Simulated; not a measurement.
# Au(110) / 3 × (3 Pd(110), 3 Au(110)) / Au(110): do interface resistances add?

Aim: resistance against the number of bilayers, first Au(110) / 3 × (3 Pd(110), 3 Au(110)) / Au(110).

Program: an electronic-structure code. Level of theory: plane-wave DFT, PBE, PAW files; ballistic transport by layer matching (Landauer), zero bias; PAW set soft_1, in the first sound run; inputs show where later runs differ. Results are calculated unless marked as measured.

**1. The structure**

The cell holds 28 atoms: 19 Au and 9 Pd. Cell: a = 2.884 Å, b = 4.078 Å, c = 38.656 Å, α = 90.0°, β = 90.0°, γ = 90.0°. It derives from Au and Pd. Regions: lead, 13 atoms (13 Au); films, 15 atoms (9 Pd and 6 Au). The structure is stacked along c, and the current runs across the ab planes.

**2. With 3 films**

The film is laid into the lead at the lead's in-plane lattice, and the cell closes on the lead's own image. The mesh across the current, 26×18, is finer than the density's, because channels open and close sharply across the zone. Energies from -1 to 1 eV in steps of 0.036 eV cover the slope of the Fermi function at 300 K, so the program can form a conductance.

Contents of input.yaml:

```yaml
crystal:
  lattice:
    - [2.8837582304, 0.0, 0.0]
    - [0.0, 4.07825, 0.0]
    - [0.0, 0.0, 38.6555282252]
  atoms:
    - { symbol: Au, position: [0.0, 0.0, 0.018650361] }
    - { symbol: Au, position: [0.5, 0.5, 0.0559510831] }
    - { symbol: Au, position: [0.0, 0.0, 0.0932518052] }
    - { symbol: Au, position: [0.5, 0.5, 0.1305525273] }
    - { symbol: Au, position: [0.0, 0.0, 0.1678532494] }
    - { symbol: Au, position: [0.5, 0.5, 0.2051539714] }
    - { symbol: Pd, position: [0.0, 0.0, 0.2399869036] }
    - { symbol: Pd, position: [0.5, 0.5, 0.2723520459] }
    - { symbol: Pd, position: [0.0, 0.0, 0.3047171882] }
    - { symbol: Au, position: [0.5, 0.5, 0.3395501203] }
    - { symbol: Au, position: [0.0, 0.0, 0.3768508424] }
    - { symbol: Au, position: [0.5, 0.5, 0.4141515645] }
    - { symbol: Pd, position: [0.0, 0.0, 0.4489844967] }
    - { symbol: Pd, position: [0.5, 0.5, 0.481349639] }
    - { symbol: Pd, position: [0.0, 0.0, 0.5137147812] }
    - { symbol: Au, position: [0.5, 0.5, 0.5485477134] }
    - { symbol: Au, position: [0.0, 0.0, 0.5858484355] }
    - { symbol: Au, position: [0.5, 0.5, 0.6231491576] }
    - { symbol: Pd, position: [0.0, 0.0, 0.6579820898] }
    - { symbol: Pd, position: [0.5, 0.5, 0.690347232] }
    - { symbol: Pd, position: [0.0, 0.0, 0.7227123743] }
    - { symbol: Au, position: [0.5, 0.5, 0.7575453065] }
    - { symbol: Au, position: [0.0, 0.0, 0.7948460286] }
    - { symbol: Au, position: [0.5, 0.5, 0.8321467506] }
    - { symbol: Au, position: [0.0, 0.0, 0.8694474727] }
    - { symbol: Au, position: [0.5, 0.5, 0.9067481948] }
    - { symbol: Au, position: [0.0, 0.0, 0.9440489169] }
    - { symbol: Au, position: [0.5, 0.5, 0.981349639] }
kpoints:
  mp_grid: { grid: [13, 9, 1] }
hamiltonian:
  xc: pbe
  pseudopotentials: { kind: paw, paw: { folder: soft_1 } }
scf:
  occupations: { method: fermi_dirac, width: 0.1 }
output:
  transmission: { leads: [[0, 1]], kmesh: [26, 18], e_range: [-1.0, 1.0], de: 0.036 }
  write_potential: true
  write_density: true
  volumetric_format: npy
  elf: true
```

Launch:

```sh
$ dft run input.yaml --threads 4 --pin off --max-ram 8192MiB --backend cpu --events-out ev --progress --plain --runs-dir out
```

Numbers of over 12 decimals in the logs are rounded to 6 here.

Log:

```text
Engine: dft, x86_64-unknown-linux-gnu
Pseudopotentials: kind: paw
Pseudopotential: Au, paw, valence charge 19, recommended cutoff 420 eV (normal), soft_1/Au.paw
Pseudopotential: Pd, paw, valence charge 18, recommended cutoff 420 eV (normal), soft_1/Pd.paw
Functional definition: PBE
  parameter kappa = 0.804
  parameter beta = 0.066725
  exchange = pbe_x(kappa = kappa, mu = beta*pi^2/3)
  correlation = pbe_c(beta = beta)
Crystal: 28 atoms, lattice volume = 454.616 Å³
Basis set: ecut = 420 eV, 8865 PW (Γ)
Bands: 314, of which v1, the nominal top of the filled ones, is band 262 counted from 1 (261 counted from 0)
Symmetry: 8 space group operations
Space group: Pmmm (ITA 47), of the structure as read, at distance tolerance 7.7e-5 Å
k-points: 35 of 117
Non-local potential: Au, projectors of the file, l = 0: 3, l = 1: 2, l = 2: 2, l = 3: 1
Non-local potential: Pd, projectors of the file, l = 0: 2, l = 1: 2, l = 2: 2, l = 3: 1
PAW form: soft (Blöchl's): semilocal exchange-correlation on the pseudo side does not see the compensation charge
PAW one-centre angular grid: Au, 590 points (default); XC on 64 Gauss nodes
PAW one-centre angular grid: Pd, 590 points (default); XC on 64 Gauss nodes
Initial density: superposition of atomic densities (chi_scale 0.1, normalization cell, long waves of neutral atoms (reshape's long-wave potential 25.39 eV rms, cloud 2.75 Å wide))
Initial wavefunctions: pseudopotential atomic-orbital guess
Functional: x = pbe(κ = 0.804, μ = 0.219515), c = pbe(β = 0.066725)
SCF iter   1: F=—  HF=-312648.409017 eV  |F-HF|=—  |Δ(HF+E_count)|=         —  Δρ=1.07e-1  dr2=1.81e2  ethr=3.10e-3  ⟨swp⟩=4.1  Hψ=32553  notcnv=0  defer=389
preconditioner: auto → Kerker (q_TF=auto, 2.793 Å⁻¹)  [metal: Δε(μ)=0.005 eV  Ē_g=9.789 eV  σ=0.100 eV  W_gap=0.01  n_scr=178 (ndim 8)  ℏωp=30.1 eV  f_vac=0.000  D(μ)=17.32/eV (n_scr^D=124)]
SCF iter   2: F=—  HF=-312636.694735 eV  |F-HF|=—  |Δ(HF+E_count)|=    1.17e1  Δρ=5.90e-2  dr2=8.48e1  ethr=3.10e-3  ⟨swp⟩=2.1  Hψ=17379  notcnv=0  defer=1190
SCF iter   3: F=—  HF=-312629.866709 eV  |F-HF|=—  |Δ(HF+E_count)|=    6.83e0  Δρ=1.49e-2  dr2=1.13e1  ethr=3.10e-3  ⟨swp⟩=2.6  Hψ=16203  notcnv=0  defer=1189
SCF iter   4: F=—  HF=-312629.155442 eV  |F-HF|=—  |Δ(HF+E_count)|=   7.11e-1  Δρ=5.93e-3  dr2=3.12e0  ethr=2.15e-3  ⟨swp⟩=1.2  Hψ=12603  notcnv=0  defer=1193
SCF iter   5: F=—  HF=-312628.991431 eV  |F-HF|=—  |Δ(HF+E_count)|=   1.64e-1  Δρ=2.90e-3  dr2=1.46e0  ethr=5.96e-4  ⟨swp⟩=1.9  Hψ=10026  notcnv=0  defer=1226
SCF iter   6: F=—  HF=-312628.970311 eV  |F-HF|=—  |Δ(HF+E_count)|=   2.11e-2  Δρ=1.60e-3  dr2=7.28e-1  ethr=2.80e-4  ⟨swp⟩=1.1  Hψ=11227  notcnv=0  defer=1220
SCF iter   7: F=—  HF=-312628.961218 eV  |F-HF|=—  |Δ(HF+E_count)|=   9.09e-3  Δρ=8.85e-4  dr2=1.83e-1  ethr=1.39e-4  ⟨swp⟩=1.1  Hψ=11058  notcnv=0  defer=1224
SCF iter   8: F=—  HF=-312628.959274 eV  |F-HF|=—  |Δ(HF+E_count)|=   1.94e-3  Δρ=3.01e-4  dr2=1.05e-2  ethr=3.49e-5  ⟨swp⟩=1.0  Hψ=9848  notcnv=0  defer=1224
SCF iter   9: F=—  HF=-312628.959151 eV  |F-HF|=—  |Δ(HF+E_count)|=   1.23e-4  Δρ=1.15e-4  dr2=8.91e-4  ethr=2.01e-6  ⟨swp⟩=1.0  Hψ=9766  notcnv=0  defer=1224
SCF iter  10: F=—  HF=-312628.959146 eV  |F-HF|=—  |Δ(HF+E_count)|=   5.46e-6  Δρ=4.46e-5  dr2=1.11e-4  ethr=1.70e-7  ⟨swp⟩=1.0  Hψ=9766  notcnv=0  defer=1224
SCF iter  11: F=—  HF=-312628.959180 eV  |F-HF|=—  |Δ(HF+E_count)|=   3.43e-5  Δρ=1.67e-5  dr2=1.27e-5  ethr=2.12e-8  ⟨swp⟩=1.0  Hψ=9767  notcnv=0  defer=1224
SCF iter  12: F=—  HF=-312628.959263 eV  |F-HF|=—  |Δ(HF+E_count)|=   8.34e-5  Δρ=6.22e-6  dr2=1.71e-6  ethr=2.44e-9  ⟨swp⟩=1.5  Hψ=10771  notcnv=0  defer=1224
SCF iter  13: F=—  HF=-312628.959263 eV  |F-HF|=—  |Δ(HF+E_count)|=   4.79e-8  Δρ=2.48e-6  dr2=2.12e-7  ethr=3.27e-10  ⟨swp⟩=1.1  Hψ=9770  notcnv=0  defer=1224
SCF iter  14: F=-312628.959263 eV  HF=-312628.959263 eV  |F-HF|=4.07e-8  |Δ(HF+E_count)|=   1.08e-8  Δρ=1.11e-6  dr2=4.20e-8  ethr=1.91e-11  ⟨swp⟩=10.2  Hψ=44032  notcnv=0
SCF 1 converged in 14 iterations: F = -312628.959263 eV  dr2 = 4.20e-8
  greatest PAW one-centre occupation: 1.000 electrons in one spin orbital (limit 2), on the Au atom at site 21 (counted from 0), in its partial waves of l = 0
transmission: 938 of 9380 steps passed
transmission: 1876 of 9380 steps passed
[...]
transmission: 9380 of 9380 steps passed
SCF converged after 14 iterations
Free energy (F): -312628.959263 eV
Harris-Foulkes:  -312628.959263 eV  (|F-HF|=4.07e-8)
Internal energy: -312628.391145 eV  (E = F + TS)
E sigma→0 (E₀):  -312628.675204 eV
Entropy (-TS):   -0.568118 eV (-20.290 meV/atom)
Fermi energy:    20.293794 eV
--- Per-component energies (eV) ---
  E_band       = -5146.387939
  E_kinetic    = 15036.800134
  E_local      = -50359.262564  (includes V_loc(G=0)·N_el)
  E_nonlocal   = 5201.396475
  E_hartree    = 21449.682863
  E_xc         = -5345.601672
  E_vxc        = -6556.100207  (∫ρ·V_xc dr)
  E_paw        = -219200.241511  (= ΣΔE_a)
  E_vpaw       = -11368.613853  (= ΣTr[D̂ρ^β])
  E_aug_tail   = 0.034568  (compensation charges beyond the density's cutoff)
  E_ewald      = -79411.199438
  E_smearing   = -0.568118  (= −TS)
  E_closure    = 0.000000  (closes the sum)
  Σ components = -312628.959263   (vs F -312628.959263, Δ=0.00e0)
--- Band table (eV; the first three rows and the last of 35) ---
  k-point 0: bands = [... 258 lower, 19.7962, 19.8412, 20.1117, 20.1234, 20.3442, 20.3490, 20.3552, 21.2934, ... 48 higher]
  k-point 1: bands = [... 258 lower, 19.8448, 19.8772, 20.0815, 20.0919, 20.2634, 20.2711, 20.2790, 20.7360, ... 48 higher]
  k-point 2: bands = [... 258 lower, 19.9554, 19.9574, 19.9639, 19.9719, 19.9747, 20.0665, 20.0890, 20.1106, ... 48 higher]
  k-point 34: bands = [... 258 lower, 21.3166, 21.3190, 21.9463, 21.9616, 22.2181, 22.3802, 23.0040, 23.0756, ... 48 higher]
--- Transmission ---
  basis      : 101 plane waves across, 67 finite elements along
  points     : 140, standing for a mesh of 26 x 18
  filling    : by the input's occupations and mesh, since the crystals that have channels conduct as metals do. If one of these is a semiconductor, that mesh has misplaced its level
  energies   : 56 from -1.000000 to 0.980000 eV about the Fermi level, 0.036000 eV apart; the leads are filled to 0.000000 eV, and channels, transmission and decay are at 0.008000 eV
  crystal 0  : Au1, at the sites [0, 1], period 1.4419 Å, over 18.74 Å; its Hamiltonian steps by up to 3.5 meV
    offset         : up to 0.0000 Å between an atom of the period and one for which it stands
    filled         : 9.9 meV under the level at which it is neutral
    channels       : 1.395299e0 a spin
    conductance    : 9.1734e14 S/m² at 300 K; may be off by some 0.0 % by where its bands' edges are placed, 4.9 % from the k-mesh, 0.0 % from the distance to neutral
    slowest decay  : 0.1096 /Å at (0.0769, 0.5000)
  junction   : crystal 0 to crystal 0, -0.70 to 36.52 Å
    transmission   : 8.810536e-1 a spin
    conductance    : 5.8167e14 S/m² at 300 K (5.6303e14 on every other point, 5.8252e14 on every other energy)
    error estimate : 0.1 % from the energy spacing and 0.0 % from band edges of the leads and from resonances (wavevectors taken as independent; lower de), 6.1 % from the k-mesh, 1.7 % from the steps of its leads' Hamiltonians or their offsets (lay more layers), 1.0 % from the distance to neutral
    resistance     : 6.2910e-4 Ω µm² beyond half of each lead's own
```

Elapsed: 13 min, on 4 threads of AMD EPYC 7B13 (Zen 3), shared host; peak memory 4.7 GiB; 47 min of CPU time.

Numbers from this step:

| Quantity | Value |
| --- | --- |
| free energy | -312628.9593 eV |
| energy at zero smearing | -312628.6752 eV |
| Fermi energy | 20.29 eV |
| cell area | 11.76 Å² |
| step of the lead's potential | 3.5 meV |
| ballistic conductance of the lead | 9.17e14 S/m² |
| estimated errors of the lead's conductance | 0, 4.9, 0 % (band edges, k-mesh, distance from neutral) |
| lead conductance per cell | 1.392 G₀ |
| conductance of the junction | 5.82e14 S/m² |
| junction conductance per cell | 0.8829 G₀ |
| estimated errors of the junction's conductance | 0.1, 0, 6.1, 1.7, 1 % (energy step, band edges, k-mesh, leads' steps, distance from neutral) |
| area resistance that the stack adds (contact term taken off, spin by spin) | 0.6291 fΩ m² |

Per spin. Transmission, zone mean against energy, zero at the Fermi level:

energy (eV), transmission, zone mean and a bar from the least value:
```
   -1.000       0.66 
   -0.892       0.71 ###
   -0.820       0.80 ##########
   -0.784       0.83 ############
   -0.712       0.77 ########
   -0.640       0.79 #########
   -0.532       0.81 ############
   -0.496       0.84 ##############
   -0.424       0.80 ###########
   -0.352       0.81 ###########
   -0.244       0.78 #########
   -0.136       0.79 ##########
   -0.064       0.82 ############
    0.008       0.88 ################
    0.044       0.93 ####################
    0.116       0.99 ########################
    0.224       1.03 ###########################
    0.332       1.04 ############################
    0.404       1.06 #############################
    0.512       1.06 #############################
    0.620       1.07 ##############################
    0.692       1.06 #############################
    0.800       1.05 #############################
    0.872       1.05 #############################
    0.980       1.02 ##########################
```

Per spin. Table of open channels, zone mean, lead by energy, zero at the Fermi level:

```
energy (eV)  open channels, zone mean, lead
     -1.000                            1.19
     -0.928                            1.19
     -0.856                            1.23
     -0.784                            1.26
     -0.712                            1.27
     -0.676                            1.27
     -0.604                            1.28
     -0.532                            1.31
     -0.460                            1.31
     -0.388                            1.33
     -0.316                            1.35
     -0.244                            1.37
     -0.172                            1.36
     -0.100                            1.38
     -0.028                            1.40
      0.008                            1.40
      0.080                            1.39
      0.152                            1.41
      0.224                            1.43
      0.296                            1.43
      0.368                            1.45
      0.440                            1.47
      0.512                            1.47
      0.584                            1.44
      0.656                            1.45
      0.692                            1.46
      0.764                            1.48
      0.836                            1.49
      0.908                            1.51
      0.980                            1.50
```

Transmission over k1 and k2. At 0.0080 eV from the Fermi level.

Values, 12 rows by 16 columns, each cell a mean:
```
0.65 1.00 1.01 1.20 1.44 1.42 0.94 0.70 0.54 0.79 1.11 1.48 1.42 1.06 1.01 1.00
0.17 0.86 0.78 0.40 0.31 1.15 1.80 1.96 1.86 1.95 1.54 0.82 0.27 0.53 0.90 0.65
0.01 0.54 0.24 0.09 0.58 0.99 1.10 1.61 1.88 1.42 1.00 0.90 0.37 0.03 0.47 0.29
0.01 0.29 0.37 0.65 0.96 1.00 0.99 1.06 1.30 1.02 0.99 1.00 0.88 0.51 0.33 0.15
0.00 0.41 0.93 1.00 1.00 1.00 1.00 1.00 1.00 1.00 1.00 1.00 1.00 1.00 0.78 0.18
0.12 0.36 0.83 1.00 1.00 1.00 1.00 1.00 1.00 1.00 1.00 1.00 1.00 1.00 0.61 0.31
0.00 0.48 0.90 1.00 1.00 1.00 1.00 1.00 1.00 1.00 1.00 1.00 1.00 1.00 0.78 0.23
0.00 0.28 0.64 0.92 1.00 1.00 1.00 1.00 1.06 1.00 1.00 1.00 0.99 0.84 0.49 0.13
0.02 0.46 0.19 0.14 0.73 1.00 1.04 1.40 1.79 1.24 1.00 0.95 0.52 0.02 0.39 0.25
0.04 0.73 0.54 0.15 0.27 0.99 1.60 1.93 1.98 1.84 1.32 0.75 0.15 0.24 0.75 0.44
0.51 0.99 1.00 0.99 1.01 1.44 1.34 1.31 1.08 1.35 1.39 1.26 1.00 0.99 1.00 0.99
1.31 1.24 1.54 1.79 1.95 1.49 0.42 0.03 0.00 0.11 0.74 1.83 1.94 1.70 1.39 1.25
```
Columns: k1 (b1) from -0.5 to 0.462; rows upwards: k2 (b2) from -0.5 to 0.444.

Open channels over k1 and k2. At 0.0080 eV from the Fermi level.

Ten even steps from '_' (0.00) to '@' (2.00):
```
@@@@@@@@@@@@@@@@@@@@@@@@______@@@@@@@@@@@@@@@@@@@@@@
@@@@++++@@@@@@@@@@@@@@@@@@@@@@@@@@@@@@@@@@@@@@++++@@
@@++++++++++++@@@@@@@@@@@@@@@@@@@@@@@@@@++++++++++++
@@++++++++++++++@@@@@@@@@@@@@@@@@@@@@@++++++++++++++
@@++++++++++++++++++@@@@@@@@@@@@@@++++++++++++++++++
@@++++++++++++++++++++@@@@@@@@@@++++++++++++++++++++
@@++++++++++++++++++++++++++++++++++++++++++++++++++
@@++++++++++++++++++++++++++++++++++++++++++++++++++
@@++++++++++++++++++++++++++++++++++++++++++++++++++
@@++++++++++++++++++++++++++++++++++++++++++++++++++
@@++++++++++++++++++++++++++++++++++++++++++++++++++
@@++++++++++++++++++++@@@@@@@@@@++++++++++++++++++++
@@++++++++++++++++++@@@@@@@@@@@@@@++++++++++++++++++
@@++++++++++++++@@@@@@@@@@@@@@@@@@@@@@++++++++++++++
@@++++++++++++@@@@@@@@@@@@@@@@@@@@@@@@@@++++++++++++
@@@@++++@@@@@@@@@@@@@@@@@@@@@@@@@@@@@@@@@@@@@@++++@@
@@@@@@@@@@@@@@@@@@@@@@@@______@@@@@@@@@@@@@@@@@@@@@@
@@@@@@@@@@@@@@@@@@@@@@__________@@@@@@@@@@@@@@@@@@@@
```
Columns: k1 (b1) from -0.5 to 0.462; rows upwards: k2 (b2) from -0.5 to 0.444.

Valence density in the ca plane at fractional y = 0.000, with atoms of Au and Pd within 0.2 Å of it. It is the smooth field of the valence electrons, not physical close to the nuclei.

Ten even steps from '0' (0 e/Å³) to '9' (15 e/Å³), each cell a mean:
```
75200015752000157510002784100278400014762000
32000002320000023200000221000022100001321000
00000000000000000000000000000000000000000000
00000000000000000000000000000000000000000000
00000000000000000000000000000000000000000000
11000001110000011100000110000011000000110000
54100013541000135310001453000155200002542000
96200026962000269620003895100389500014973000
```
Columns run along c (16.0 Å, from fractional 0.02 to 0.43 of the cell), rows up along a (2.9 Å). Atoms in or near the plane, at fractional coordinates: Au at (0.02, 0.00), Au at (0.09, 0.00), Au at (0.17, 0.00), Pd at (0.24, 0.00), Pd at (0.30, 0.00), Au at (0.38, 0.00).

ELF in the ca plane at fractional y = 0.000, with atoms of Au and Pd within 0.2 Å of it. It is the smooth field of the valence electrons, not physical close to the nuclei.

Values, 5 rows by 16 columns, each cell a mean:
```
0.57 0.25 0.46 0.54 0.24 0.50 0.51 0.23 0.38 0.35 0.33 0.37 0.25 0.46 0.54 0.23
0.33 0.17 0.28 0.32 0.16 0.30 0.30 0.16 0.29 0.23 0.21 0.30 0.16 0.28 0.32 0.16
0.21 0.13 0.19 0.21 0.13 0.20 0.20 0.13 0.18 0.17 0.16 0.18 0.13 0.19 0.20 0.13
0.42 0.20 0.35 0.40 0.19 0.37 0.38 0.18 0.37 0.29 0.26 0.38 0.19 0.35 0.40 0.18
0.63 0.27 0.50 0.60 0.25 0.55 0.56 0.25 0.33 0.34 0.33 0.31 0.26 0.50 0.60 0.25
```
Columns run along c (16.0 Å, from fractional 0.02 to 0.43 of the cell), rows up along a (2.9 Å). Atoms in or near the plane, at fractional coordinates: Au at (0.02, 0.00), Au at (0.09, 0.00), Au at (0.17, 0.00), Pd at (0.24, 0.00), Pd at (0.30, 0.00), Au at (0.38, 0.00).

Electrostatic potential energy in the ca plane at fractional y = 0.000, with atoms of Au and Pd within 0.2 Å of it. With pseudopotentials it is smooth inside the atoms' cores, unlike the true potential.

Ten even steps from '0' (-36 eV) to '9' (24 eV), each cell a mean:
```
11379841113898411148983001587200169852113798
23689973236999632369996324898632589974235899
77899997778999977799999878999987899998778999
99999999999999999999999999999999999999999999
88999998889999988899999999999999999999889999
45799985457999854589997556899755799986457999
12489852124898521258984102698410279962114799
11379831113798311137972000587200059851112698
```
Columns run along c (16.0 Å, from fractional 0.02 to 0.43 of the cell; values clipped at the 3rd and 97th percentile), rows up along a (2.9 Å). Atoms in or near the plane, at fractional coordinates: Au at (0.02, 0.00), Au at (0.09, 0.00), Au at (0.17, 0.00), Pd at (0.24, 0.00), Pd at (0.30, 0.00), Au at (0.38, 0.00).

The lead's potential steps by 3.5 meV from period to period, small in itself. The program estimates the junction's conductance to 6.1 % from the k-mesh, 1 % from the leads' distance from neutral and 1.7 % from their steps.

By hand: 1/G − 1/G_lead = 1/0.5817 − 1/0.9173 = 0.629 fΩ m² with G in 10¹⁵ S/m².

(Part 1 of 2 ends here.)

[Logs are printed without paths, hosts, clocks, repeated set-up lines and the standing remarks that a program may print on its own settings, such as how far it seeks lower states.]

[Hosts, paths, dates, database ids (printed as entryN), source tags and the programs' standing remarks are cut or masked in the printed files.]
